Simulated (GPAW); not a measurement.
# SbBr3 monolayer: work function by functional and basis, part 2 of 2

How far do functional and basis move the work function of SbBr3 monolayer? Where a layer proves gapped, the work function hangs on where the smearing puts the Fermi level, and the band edges take its place.

GPAW 26.7.0; GPAW, PAW setups; layer in a repeated cell with vacuum, relaxation of atoms and in-plane cell (the session's first sound run).

So far, upper work function (eV): step 3 (plane waves, PBE) 5.37; step 5 (RPBE) 5.23; step 6 (revPBE) 5.23; step 7 (LDA) 5.69; step 8 (GPAW, PAW setups) 5.73.

### 9. Real-space grid: mode = "fd"

A real-space grid is a second complete basis, so it checks the plane-wave result.

Input file run.py:

```python
import json
import numpy as np
from ase import Atoms
from gpaw import GPAW

slab = Atoms(
    ['Br', 'Br', 'Br', 'Sb', 'Sb', 'Br', 'Br', 'Br'],
    positions=[
        [4.62230, 0.00000, 8.00000],
        [-2.31115, 4.00303, 8.00000],
        [1.29112, 2.23627, 8.00000],
        [0.00000, 4.15953, 9.65333],
        [3.60226, 2.07977, 9.65333],
        [2.58222, 0.00000, 11.30667],
        [-1.29111, 2.23627, 11.30667],
        [2.31115, 4.00303, 11.30667]],
    cell=[[7.20452, 0.0, 0.0], [-3.60226, 6.23929, 0.0], [0.0, 0.0, 19.3067]],
    pbc=[True, True, False])

slab.calc = GPAW(mode='fd', h=0.18, xc='PBE', kpts={'size': (6, 6, 1), 'gamma': True},
                 occupations={'name': 'fermi-dirac', 'width': 0.05}, nbands='160%',
                 convergence={'density': 1e-05}, maxiter=200,
                 poissonsolver={'dipolelayer': 'xy'},
                 symmetry={'tolerance': 1e-3}, txt='slab.txt')
result = {}
energy = slab.get_potential_energy()
fermi = slab.calc.get_fermi_level()
v = slab.calc.get_electrostatic_potential().mean((0, 1)) - fermi
n = slab.calc.get_pseudo_density().mean((0, 1))
L = slab.cell[2, 2]
z = np.arange(len(v)) * L / len(v)
low, high = slab.positions[:, 2].min(), slab.positions[:, 2].max()
below, above = np.interp([low - 5.8, high + 5.8], z, v)
slopes = [np.interp(x, z, np.gradient(v, z)) for x in (low - 5.8, high + 5.8)]
eps = np.array([[slab.calc.get_eigenvalues(k, s) for k in range(len(slab.calc.get_ibz_k_points()))]
                for s in range(slab.calc.get_number_of_spins())]) - fermi
top, bottom = eps[eps < 0].max(), eps[eps > 0].min()
dipole = slab.get_dipole_moment()[2]
print(f'energy {energy:.4f} eV, Fermi level {fermi:.4f} eV, dipole {dipole:.5f} e A')
print(f'potential 5.8 A off the faces, from the Fermi level: lower {below:.4f} eV, upper {above:.4f} eV')
print(f'slope of the potential there: lower {slopes[0]:.5f}, upper {slopes[1]:.5f} eV/A')
print(f'nearest levels on the mesh: {top:.4f} and {bottom:.4f} eV')
print('magnetic moment', round(slab.get_magnetic_moment(), 3))
result.update(energy=energy, fermi=fermi, dipole=dipole, below=below, above=above, slopes=slopes, edges=[top, bottom],
              z=z.tolist(), v=v.tolist(), n=n.tolist(), positions=slab.positions.tolist(),
              forces=slab.get_forces(apply_constraint=False).tolist(), moments=slab.get_magnetic_moments().tolist())
json.dump(result, open('result.json', 'w'))
```

Started as:

```console
$ OMP_NUM_THREADS=1 OPENBLAS_NUM_THREADS=1 python run.py
```

Elapsed: 12 min, on 1 thread of Arm Neoverse V1, shared host; peak memory 2 GiB.

This step gave:

```yaml
dipole_along_the_normal: -9.29e-4 e·Å
levels_nearest_the_fermi_level_on_the_mesh: -1.437, 1.057 eV from the Fermi level
upper_work_function: 5.377 eV
lower_work_function: 5.373 eV
upper_ionisation_energy: 6.814 eV
```

The highest filled level lies 1.44 eV under the Fermi level, so the ionisation energy from the upper face is 5.377 + 1.44 = 6.814 eV, against 6.816 eV in the base run.

### 10. Atomic orbitals: mode = "lcao"

Atom-centred orbitals end a few angstrom from the surface, which tests how much the density's tail matters.

run.py, as its differences from that of step 9:

```diff
@@ -19,4 +19,4 @@
 
-slab.calc = GPAW(mode='fd', h=0.18, xc='PBE', kpts={'size': (6, 6, 1), 'gamma': True},
-                 occupations={'name': 'fermi-dirac', 'width': 0.05}, nbands='160%',
+slab.calc = GPAW(mode='lcao', basis='dzp', h=0.18, xc='PBE', kpts={'size': (6, 6, 1), 'gamma': True},
+                 occupations={'name': 'fermi-dirac', 'width': 0.05}, nbands='120%',
                  convergence={'density': 1e-05}, maxiter=200,
```

Run time: 26 s. Hardware: 1 thread; peak memory 0.58 GiB.

This step gave:

* levels nearest the Fermi level on the mesh: -1.455, 1.055 eV from the Fermi level
* upper work function: 5.092 eV
* lower work function: 5.088 eV
* upper ionisation energy: 6.547 eV

Electrostatic potential energy of an electron (without an applied field's), less the Fermi level, planar mean against z:

z (Å), electrostatic potential energy of an electron (without an applied field's), less the Fermi level, planar mean (eV) and a bar from the least value:
```
      0.0       5.09 ##############################
      0.5       5.09 ##############################
      1.0       5.09 ##############################
      1.5       5.09 ##############################
      2.0       5.09 ##############################
      2.5       5.09 ##############################
      3.0       5.09 ##############################
      3.5       5.09 ##############################
      4.0       5.09 ##############################
      4.5       5.09 ##############################
      5.0       5.09 ##############################
      5.5       5.09 ##############################
      6.0       5.07 ##############################
      6.5       4.88 ##############################
      7.0       3.69 ###########################
      7.5      -1.67 ################
      8.0      -9.26 
      8.5      -3.39 ############
      9.0      -1.83 ################
      9.5      -7.13 ####
     10.0      -5.04 #########
     10.5      -1.24 #################
     11.0      -6.39 ######
     11.5      -7.48 ####
     12.0       1.23 ######################
     12.5       4.40 #############################
     13.0       5.00 ##############################
     13.5       5.09 ##############################
     14.0       5.09 ##############################
     14.5       5.09 ##############################
     15.0       5.09 ##############################
     15.5       5.09 ##############################
     16.0       5.09 ##############################
     16.5       5.09 ##############################
     17.0       5.09 ##############################
     17.5       5.09 ##############################
     18.0       5.09 ##############################
     18.5       5.09 ##############################
     19.0       5.09 ##############################
```

The highest filled level lies 1.46 eV under the Fermi level, so the ionisation energy from the upper face is 5.092 + 1.46 = 6.547 eV, against 6.816 eV in the base run.

### 11. All levels side by side

Times are for 1 thread of Arm Neoverse V1, shared host. Results by setting:

| no. | run | upper ionisation energy (eV) | time | memory (GiB) |
| --- | --- | --- | --- | --- |
| 1 | pw | 6.816 | 2.6 min | 0.46 |
| 2 | optPBE vdW | 7.023 | 2.8 min | 0.99 |
| 3 | RPBE | 6.729 | 2.7 min | 0.46 |
| 4 | revPBE | 6.725 | 2.6 min | 0.46 |
| 5 | LDA | 7.070 | 2.6 min | 0.46 |
| 6 | vdW DF2 | 7.187 | 2.8 min | 0.99 |
| 7 | fd | 6.814 | 12 min | 2.0 |
| 8 | lcao | 6.547 | 26 s | 0.58 |

### 12. Side by side

Results and costs are gathered.

This step: comparison of work functions, dipole and cost (GPAW 26.7.0).

Ladder, by row:

| step | code | work function, upper (eV) | work function, lower (eV) | dipole (e Å) | wall time (s) | peak memory (GiB) | threads |
| --- | --- | --- | --- | --- | --- | --- | --- |
| pw | GPAW | 5.369 | 5.365 | -0.00102 | 157.7 | 0.46 | 1 |
| optPBE-vdW | GPAW | 5.566 | 5.562 | -0.001019 | 166.6 | 0.99 | 1 |
| RPBE | GPAW | 5.229 | 5.225 | -0.001019 | 161.9 | 0.46 | 1 |
| revPBE | GPAW | 5.227 | 5.223 | -0.00102 | 158.9 | 0.46 | 1 |
| LDA | GPAW | 5.69 | 5.686 | -0.001022 | 155.8 | 0.46 | 1 |
| vdW-DF2 | GPAW | 5.733 | 5.729 | -0.00102 | 167.1 | 0.99 | 1 |
| fd | GPAW | 5.377 | 5.373 | -9.29e-4 | 735.8 | 1.97 | 1 |
| lcao | GPAW | 5.092 | 5.088 | -9.29e-4 | 25.97 | 0.58 | 1 |

### 13. What came out

| Quantity | Value |
| --- | --- |
| work function, both faces (Fermi level placed in the gap by the smearing) | 5.37 eV |
| ionisation energy from the upper face (highest filled level on the mesh) | 6.82 eV |
| electron affinity from the upper face (lowest empty Kohn-Sham level on the mesh) | 4.32 eV |
| dipole along the normal | -0.00102 e Å |

**Reading.** With plane waves and PBE the ionisation energy from the upper face is 6.82 eV and the Kohn-Sham electron affinity 4.32 eV. The levels nearest the Fermi level on the mesh lie 2.50 eV apart, so the slab is gapped there: the smearing puts the Fermi level inside the gap, and from either face the ionisation energy is the work function plus 1.4 eV. Both are Kohn-Sham levels on the mesh, and semilocal gaps are too small, so the affinity tends to come out too large and the ionisation energy too small. Work functions of a gapped slab move with the place of the Fermi level in the gap; over the runs without a planted fault the highest filled level on the mesh lies 6.55 (lcao) to 7.19 eV (vdW-DF2) under the upper vacuum level. The starting lattice was a guess from atomic radii; the relaxation moved it by 12 %. With elements this heavy, spin-orbit coupling can move band edges by tenths of an eV. The small printed dipole stands for a step of 4.1 meV from the lower to the upper face, and the probes find 4.1 meV; values this small are near the numerical noise of both. The layer's cell and atoms come from the relaxation; spin-orbit coupling and temperature are left out.

[Logs are printed without paths, hosts, clocks, repeated set-up lines and the standing remarks that a program may print on its own settings, such as how far it seeks lower states.]

[Hosts, paths, dates, database ids (printed as entryN), source tags and the programs' standing remarks are cut or masked in the printed files.]
